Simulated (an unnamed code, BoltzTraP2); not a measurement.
# Strain and the band edges of Al2SbP (invented, CuAu-ordered zincblende type)

Aim: how do the band edges of Al2SbP (invented, CuAu-ordered zincblende type) move and split under small strains? The cell was relaxed beforehand at this level; its volume lies 3.2 % over that of the starting entry.

Calculated with the unnamed code; DFT LDA, scalar-relativistic, plane waves, PAW.

### Step 1. The structure

Symmetry: P-4m2, No. 115, tetragonal system. Conventional cell: a = 4.071 Å, b = 4.071 Å, c = 5.777 Å, α = 90.00°, β = 90.00°, γ = 90.00°. Nearest to P lie 4 Al at 2.41 Å. Sb has 4 Al at 2.59 Å nearest. Al has 2 P at 2.41 Å and 2 Sb at 2.59 Å nearest. Farther neighbours are not listed.

### Step 2. Tight relaxation

The runs that follow take small differences, which need a base closer to rest than an ordinary relaxation gives.

Contents of input.yaml:

```yaml
crystal:
  lattice:
    - [4.071157436, 0.0, 0.0]
    - [0.0, 4.071157436, 0.0]
    - [0.0, 0.0, 5.7774492879]
  atoms:
    - { symbol: P, position: [0.0, 0.0, 0.0] }
    - { symbol: Sb, position: [0.5, 0.5, 0.5] }
    - { symbol: Al, position: [0.0, 0.5, 0.2221580228] }
    - { symbol: Al, position: [0.5, 0.0, 0.7778419772] }
kpoints:
  mp_grid: { grid: [10, 10, 6] }
hamiltonian:
  xc: lda
scf:
  occupations: { method: fixed }
output:
  forces: true
  stress: true
  eigenvalues: true
relax:
  adjacent_minimum: "off"
  f_tol: 0.001
  max_steps: 60
  cell: { stress_tol: 0.01 }
```

Launch:

```sh
$ dft run input.yaml --threads 2 --pin off --max-ram 5120MiB --backend cpu --events-out ev --progress --plain --runs-dir out
```

Numbers of over 12 decimals in the logs are rounded to 6 here.

Log:

```text
Engine: dft, x86_64-unknown-linux-gnu
Pseudopotentials: kind: paw
Pseudopotential: P, paw, valence charge 5, recommended cutoff 420 eV (normal), P.paw
Pseudopotential: Sb, paw, valence charge 15, recommended cutoff 420 eV (normal), Sb.paw
Pseudopotential: Al, paw, valence charge 3, recommended cutoff 420 eV (normal), Al.paw
Functional definition: SPW92
  exchange = slater_x
  correlation = pw_c
[...]
F+E_penalty+E_count = -8088.77039002 eV   max|allowed force component| = 1.979e-4 eV/Å   (the final SCF, on the basis selected at the relaxed cell)
  cell:  # Å, volume = 95.7573 Å³
    - [4.071157436, 0.0, 0.0]
    - [0.0, 4.071157436, 0.0]
    - [0.0, 0.0, 5.7774492879]
  atoms:
    - { symbol: P, position: [0.0, 0.0, 0.0] }
    - { symbol: Sb, position: [0.500000, 0.500000, 0.500000] }
    - { symbol: Al, position: [0.0, 0.500000, 0.222158] }
    - { symbol: Al, position: [0.500000, 0.0, 0.7778419772] }
[key lines of the parts left out:]
SCF converged after 6 iterations
Free energy (F): -8088.770390 eV
Fermi energy:    6.065350 eV
P = ⅓ Tr σ = 0.0010 GPa (0.010 kbar)
```

Wall time 12 s (2 threads of Intel Xeon Platinum 8375C at 2.90GHz (Ice Lake), shared host); peak memory 0.49 GiB.

Little changed from the start: no atom moved by 0.005 Å and no cell edge by 0.1 %.

This step gave:

```yaml
free_energy: -8088.7704 eV
pressure: 9.75e-4 GPa
energy_per_atom: -2022.1926 eV
volume_per_atom: 23.94 Å³
vbm_k: 0, 0, 0
cbm_k: -0.5, -0.5, 0
gap_on_the_ground_state_mesh: 0.5469 eV
direct_gap_on_the_ground_state_mesh: 0.5582 eV
```

### Step 3. Effective masses

The curvature is taken from levels at small steps around each extremum, in 13 directions and at two step lengths.

input.yaml, the sections that differ from step 2:

```yaml
scf:
  occupations: { method: gaussian, width: 0.01 }
  n_extra_bands: 10
output:
  eigenvalues: true
  eigenstates:
    kpoints:
      - [-0.5, -0.5, 0.0]
      - [-0.494816441, -0.5, 0.0]
      - [-0.5, -0.494816441, 0.0]
      - [-0.5, -0.5, 0.007356077]
      - [-0.496334671, -0.496334671, 0.0]
      - [-0.496334671, -0.503665329, 0.0]
      - [-0.496334671, -0.5, 0.005201532]
      - [-0.496334671, -0.5, -0.005201532]
      [... 257 more points cut here ...]
checkpoint:
  read: start.run
  write: ck
  compress: false
  write_wavefunctions: false
  write_every: 100000
# crystal, kpoints, hamiltonian: as in step 2
# relax: removed
```

Log:

```text
[...]
Crystal: 4 atoms, lattice volume = 95.757 Å³
Basis set: ecut = 420 eV, 1875 PW (Γ)
Bands: 23, of which v1, the nominal top of the filled ones, is band 13 counted from 1 (12 counted from 0)
Symmetry: 8 space group operations
[...]
k-points: 84 of 600 (time reversal used)
[...]
--- Band table (eV; the first three rows and the last of 84) ---
  k-point 0: bands = [... 9 lower, 3.3310, 5.7498, 6.0654, 6.0654, 6.6236, 7.4537, 8.5954, 9.5984, ... 6 higher]
  k-point 1: bands = [... 9 lower, 3.3974, 5.0279, 5.8297, 5.8297, 6.9231, 7.6062, 9.1005, 9.5258, ... 6 higher]
  k-point 2: bands = [... 9 lower, 3.5587, 3.8640, 5.3933, 5.3933, 7.2917, 7.9087, 9.0920, 9.9951, ... 6 higher]
  k-point 83: bands = [... 9 lower, 2.6286, 2.6286, 2.9042, 2.9123, 9.7894, 9.9113, 10.8076, 10.8076, ... 6 higher]
[key lines of the parts left out:]
SCF converged after 3 iterations
Free energy (F): -8088.770390 eV
Fermi energy:    6.338886 eV
```

Run time: 19 s. Hardware: 2 threads; peak memory 0.59 GiB.

This step gave:

| Quantity | Value |
| --- | --- |
| gap | 0.5469 eV |
| least direct gap at the extrema | 0.5582 eV |

Principal masses from central differences at 0.008 and 0.03 1/Å; none where several bands meet, where no mass tensor could be fitted or where the gap at the point is too small for a parabola. Band extrema:

```
      band  point    k1    k2    k3  valleys in the zone  degeneracy  E - E_VBM (eV)  direct gap there (eV)  m1 (m_e)  m2 (m_e)  m3 (m_e)  DOS mass of one valley (m_e)  conductivity mass (m_e)  non-parabolicity (1/eV)
conduction      M  -0.5  -0.5     0                    1           1          0.5469                  2.736     0.173      0.34      0.34                         0.272                    0.258                        -
conduction      Γ     0     0     0                    1           1          0.5582                 0.5582      0.21      0.21     0.211                          0.21                     0.21                        -
conduction      R     0  -0.5  -0.5                    2           1           1.187                  1.423     0.155     0.218     0.333                         0.224                    0.214                        -
   valence      Γ     0     0     0                    1           2               0                 0.5582         -         -         -                             -                        -                        -
   valence      R     0  -0.5  -0.5                    2           1         -0.2358                  1.423     0.105       1.1      2.59                         0.669                    0.278                     0.76
```

The refined gap is 0.547 eV, within a few meV of the value on the ground-state mesh. Spin–orbit coupling is left out, and with these heavy atoms it can move the edges and change the masses.

### Step 4. Strained cell: uniform, +0.5 %

Uniform scaling of the cell gives the volume potentials and the stiffness against it.

The cell differs from the one that the last finished run ended in (a 4.071 → 4.092 Å, b 4.071 → 4.092 Å, c 5.777 → 5.806 Å).

Contents of input.yaml:

```yaml
crystal:
  lattice:
    - [4.0915132232, 0.0, 0.0]
    - [0.0, 4.0915132232, 0.0]
    - [0.0, 0.0, 5.8063365343]
  atoms:
    - { symbol: P, position: [0.0, 0.0, 0.0] }
    - { symbol: Sb, position: [0.5, 0.5, 0.5] }
    - { symbol: Al, position: [0.0, 0.5, 0.2221580228] }
    - { symbol: Al, position: [0.5, 0.0, 0.7778419772] }
kpoints:
  mp_grid: { grid: [8, 8, 6] }
hamiltonian:
  xc: lda
scf:
  occupations: { method: gaussian, width: 0.01 }
  n_extra_bands: 8
output:
  forces: true
  stress: true
  eigenvalues: true
  eigenstates:
    kpoints:
      - [0.5, 0.5, 0.0]
      - [0.0, 0.0, 0.0]
      - [0.0, 0.5, 0.5]
      - [0.5, 0.0, 0.5]
      - [0.0, 0.0, 0.0]
  write_potential: true
  volumetric_format: npy
relax:
  adjacent_minimum: "off"
  f_tol: 0.002
  max_steps: 30
```

Log:

```text
[...]
k-point 59: bands = [... 9 lower, 2.5256, 2.5256, 2.7968, 2.8084, 9.6306, 9.7456, 10.5843, 10.5843, ... 4 higher]
--- Relaxed structure (3 steps of the walk, 3 accepted, 0 SCFs on fresh bases) ---
  F+E_penalty+E_count = -8088.76440939 eV   max|allowed force component| = 4.707e-7 eV/Å
  atoms:
    - { symbol: P, position: [0, 0.0, 0] }
    - { symbol: Sb, position: [0.5, 0.5, 0.5] }
    - { symbol: Al, position: [0, 0.5, 0.222445] }
    - { symbol: Al, position: [0.5, 0.0, 0.777555] }
[key lines of the parts left out:]
SCF converged after 3 iterations
Free energy (F): -8088.764409 eV
Fermi energy:    6.185698 eV
P = ⅓ Tr σ = -1.0155 GPa (-10.155 kbar)
```

Wall time 14 s (2 threads); peak memory 0.48 GiB.

Hardly anything moved in the relaxation; the energy changed by under 0.2 meV an atom.

From the run's Fermi level; bands 1 to 13 are filled. Levels at the listed points:

```csv
k1,k2,k3,band 11 (eV),band 12 (eV),band 13 (eV),band 14 (eV),band 15 (eV),band 16 (eV)
0.5,0.5,0,-2.703,-2.703,-2.44,0.3033,1.127,1.275
0,0,0,-0.5932,-0.2845,-0.2845,0.2844,1.12,2.151
0,0.5,0.5,-1.444,-1.378,-0.521,0.8669,1.762,3.348
0.5,0,0.5,-1.444,-1.378,-0.521,0.8669,1.762,3.348
0,0,0,-0.5932,-0.2845,-0.2845,0.2844,1.12,2.151
```

The pressure is -1.02 GPa.

### Step 5. Strained cell: uniform, -0.5 %

The opposite sign, so that central differences cancel the even orders.

The cell differs from the one that the last finished run ended in (a 4.092 → 4.051 Å, b 4.092 → 4.051 Å, c 5.806 → 5.749 Å).

input.yaml, as its differences from that of step 4:

```diff
@@ -2,5 +2,5 @@
   lattice:
-    - [4.0915132232, 0.0, 0.0]
-    - [0.0, 4.0915132232, 0.0]
-    - [0.0, 0.0, 5.8063365343]
+    - [4.0508016488, 0.0, 0.0]
+    - [0.0, 4.0508016488, 0.0]
+    - [0.0, 0.0, 5.7485620415]
   atoms:
```

Log:

```text
[...]
Crystal: 4 atoms, lattice volume = 94.328 Å³
Basis set: ecut = 420 eV, 1875 PW (Γ)
Bands: 21, of which v1, the nominal top of the filled ones, is band 13 counted from 1 (12 counted from 0)
Symmetry: 8 space group operations
[...]
k-points: 60 of 384 (time reversal used)
[...]
k-point 59: bands = [... 9 lower, 2.7340, 2.7340, 3.0139, 3.0188, 9.9523, 10.0793, 11.0344, 11.0344, ... 4 higher]
--- Relaxed structure (3 steps of the walk, 3 accepted, 0 SCFs on fresh bases) ---
  F+E_penalty+E_count = -8088.76420529 eV   max|allowed force component| = 5.241e-6 eV/Å
  atoms:
    - { symbol: P, position: [0, 0.0, 0.0] }
    - { symbol: Sb, position: [0.5, 0.5, 0.500000] }
    - { symbol: Al, position: [0, 0.5, 0.221897] }
    - { symbol: Al, position: [0.5, 0.0, 0.778103] }
[key lines of the parts left out:]
SCF converged after 3 iterations
Free energy (F): -8088.764205 eV
Fermi energy:    6.486146 eV
P = ⅓ Tr σ = 1.0940 GPa (10.940 kbar)
```

Run time: 14 s. Hardware: 2 threads; peak memory 0.47 GiB.

Hardly anything moved in the relaxation; the energy changed by under 0.2 meV an atom.

From the run's Fermi level; bands 1 to 13 are filled. Levels at the listed points:

```csv
k1,k2,k3,band 11 (eV),band 12 (eV),band 13 (eV),band 14 (eV),band 15 (eV),band 16 (eV)
0.5,0.5,0,-2.751,-2.751,-2.477,0.2527,1.104,1.282
0,0,0,-0.5755,-0.2529,-0.2529,0.291,1.119,2.376
0,0.5,0.5,-1.452,-1.38,-0.488,0.9693,1.894,3.362
0.5,0,0.5,-1.452,-1.38,-0.488,0.9693,1.894,3.362
0,0,0,-0.5755,-0.2529,-0.2529,0.291,1.119,2.376
```

The pressure is 1.09 GPa.

### Step 6. Strained cell: along x, +0.5 %

A stretch along x gives the potentials and stresses for that axis.

The cell differs from the one that the last finished run ended in (a 4.051 → 4.092 Å, b 4.051 → 4.071 Å, c 5.749 → 5.777 Å).

input.yaml, as its differences from that of step 5:

```diff
@@ -2,5 +2,5 @@
   lattice:
-    - [4.0508016488, 0.0, 0.0]
-    - [0.0, 4.0508016488, 0.0]
-    - [0.0, 0.0, 5.7485620415]
+    - [4.0915132232, 0.0, 0.0]
+    - [0.0, 4.071157436, 0.0]
+    - [0.0, 0.0, 5.7774492879]
   atoms:
```

Log:

```text
[...]
Crystal: 4 atoms, lattice volume = 96.236 Å³
Basis set: ecut = 420 eV, 1883 PW (Γ)
Bands: 21, of which v1, the nominal top of the filled ones, is band 13 counted from 1 (12 counted from 0)
Symmetry: 4 space group operations
[...]
k-points: 100 of 384 (time reversal used)
[...]
--- Relaxed structure (4 steps of the walk, 4 accepted, 0 SCFs on fresh bases) ---
  F+E_penalty+E_count = -8088.76810177 eV   max|allowed force component| = 2.641e-4 eV/Å
  atoms:
    - { symbol: P, position: [0.0, 0.0, -0.000346897] }
    - { symbol: Sb, position: [0.500000, 0.500000, 0.499595] }
    - { symbol: Al, position: [0.0, 0.500000, 0.222588] }
    - { symbol: Al, position: [0.500000, 0.0, 0.778163] }
[key lines of the parts left out:]
SCF converged after 4 iterations
Free energy (F): -8088.768102 eV
Fermi energy:    6.297137 eV
P = ⅓ Tr σ = -0.3451 GPa (-3.451 kbar)
```

The job ended after 26 s (2 threads; peak memory 0.53 GiB; 52 s of CPU time).

Hardly anything moved in the relaxation; the energy changed by under 0.2 meV an atom.

From the run's Fermi level; bands 1 to 13 are filled. Levels at the listed points:

| k1 | k2 | k3 | band 11 (eV) | band 12 (eV) | band 13 (eV) | band 14 (eV) | band 15 (eV) | band 16 (eV) |
| --- | --- | --- | --- | --- | --- | --- | --- | --- |
| 0.5 | 0.5 | 0 | -2.727 | -2.724 | -2.461 | 0.2783 | 1.112 | 1.268 |
| 0 | 0 | 0 | -0.5919 | -0.3159 | -0.268 | 0.268 | 1.095 | 2.208 |
| 0 | 0.5 | 0.5 | -1.453 | -1.386 | -0.5582 | 0.859 | 1.781 | 3.321 |
| 0.5 | 0 | 0.5 | -1.444 | -1.379 | -0.5107 | 0.9094 | 1.815 | 3.354 |
| 0 | 0 | 0 | -0.5919 | -0.3159 | -0.268 | 0.268 | 1.095 | 2.208 |

### Step 7. Strained cell: along x, -0.5 %

The opposite sign, so that central differences cancel the even orders.

The cell differs from the one that the last finished run ended in (a 4.092 → 4.051 Å).

input.yaml, as its differences from that of step 6:

```diff
@@ -2,3 +2,3 @@
   lattice:
-    - [4.0915132232, 0.0, 0.0]
+    - [4.0508016488, 0.0, 0.0]
     - [0.0, 4.071157436, 0.0]
```

Log:

```text
[...]
Crystal: 4 atoms, lattice volume = 95.279 Å³
Basis set: ecut = 420 eV, 1875 PW (Γ)
Bands: 21, of which v1, the nominal top of the filled ones, is band 13 counted from 1 (12 counted from 0)
Symmetry: 4 space group operations
[...]
k-points: 100 of 384 (time reversal used)
[...]
k-point 99: bands = [... 9 lower, 2.6609, 2.6679, 2.9385, 2.9510, 9.8266, 9.9520, 10.8560, 10.8763, ... 4 higher]
--- Relaxed structure (4 steps of the walk, 4 accepted, 0 SCFs on fresh bases) ---
  F+E_penalty+E_count = -8088.76804604 eV   max|allowed force component| = 4.598e-5 eV/Å
  atoms:
    - { symbol: P, position: [0, 0, 0.000362481] }
    - { symbol: Sb, position: [0.5, 0.500000, 0.500408] }
    - { symbol: Al, position: [0, 0.500000, 0.221745] }
    - { symbol: Al, position: [0.5, 0, 0.777484] }
[key lines of the parts left out:]
SCF converged after 4 iterations
Free energy (F): -8088.768046 eV
Fermi energy:    6.401219 eV
P = ⅓ Tr σ = 0.3593 GPa (3.593 kbar)
```

It took 27 s on 2 threads; peak memory 0.54 GiB; 54 s of CPU time.

No atom moved by 0.005 Å in the relaxation.

From the run's Fermi level; bands 1 to 13 are filled. Levels at the listed points:

```csv
k1,k2,k3,band 11 (eV),band 12 (eV),band 13 (eV),band 14 (eV),band 15 (eV),band 16 (eV)
0.5,0.5,0,-2.758,-2.755,-2.485,0.2492,1.09,1.252
0,0,0,-0.6063,-0.299,-0.2492,0.2788,1.118,2.283
0,0.5,0.5,-1.473,-1.401,-0.4788,0.9477,1.845,3.329
0.5,0,0.5,-1.481,-1.408,-0.5276,0.8972,1.811,3.326
0,0,0,-0.6063,-0.299,-0.2492,0.2788,1.118,2.283
```

### Step 8. Strained cell: along z, +0.5 %

A stretch along z gives the potentials and stresses for that axis.

The cell differs from the one that the last finished run ended in (a 4.051 → 4.071 Å, c 5.777 → 5.806 Å).

input.yaml, as its differences from that of step 7:

```diff
@@ -2,5 +2,5 @@
   lattice:
-    - [4.0508016488, 0.0, 0.0]
+    - [4.071157436, 0.0, 0.0]
     - [0.0, 4.071157436, 0.0]
-    - [0.0, 0.0, 5.7774492879]
+    - [0.0, 0.0, 5.8063365343]
   atoms:
```

Log:

```text
[...]
Crystal: 4 atoms, lattice volume = 96.236 Å³
Basis set: ecut = 420 eV, 1875 PW (Γ)
Bands: 21, of which v1, the nominal top of the filled ones, is band 13 counted from 1 (12 counted from 0)
Symmetry: 8 space group operations
[...]
k-points: 60 of 384 (time reversal used)
[...]
k-point 59: bands = [... 9 lower, 2.5955, 2.5955, 2.8639, 2.8837, 9.7028, 9.8268, 10.6995, 10.6995, ... 4 higher]
--- Relaxed structure (3 steps of the walk, 3 accepted, 0 SCFs on fresh bases) ---
  F+E_penalty+E_count = -8088.76824304 eV   max|allowed force component| = 1.901e-6 eV/Å
  atoms:
    - { symbol: P, position: [0, 0.0, 0.0] }
    - { symbol: Sb, position: [0.5, 0.5, 0.5] }
    - { symbol: Al, position: [0, 0.5, 0.222358] }
    - { symbol: Al, position: [0.5, 0.0, 0.777642] }
[key lines of the parts left out:]
SCF converged after 3 iterations
Free energy (F): -8088.768243 eV
Fermi energy:    6.292577 eV
P = ⅓ Tr σ = -0.3432 GPa (-3.432 kbar)
```

Wall time 14 s (2 threads); peak memory 0.47 GiB; 27 s of CPU time.

(Continued in part 2 of 2.)

[Launcher and loader lines and one remark on files are left out of these logs.]

[Logs are printed without paths, hosts, clocks, repeated set-up lines and the standing remarks that a program may print on its own settings, such as how far it seeks lower states.]

[Hosts, paths, dates, database ids (printed as entryN), source tags and the programs' standing remarks are cut or masked in the printed files.]
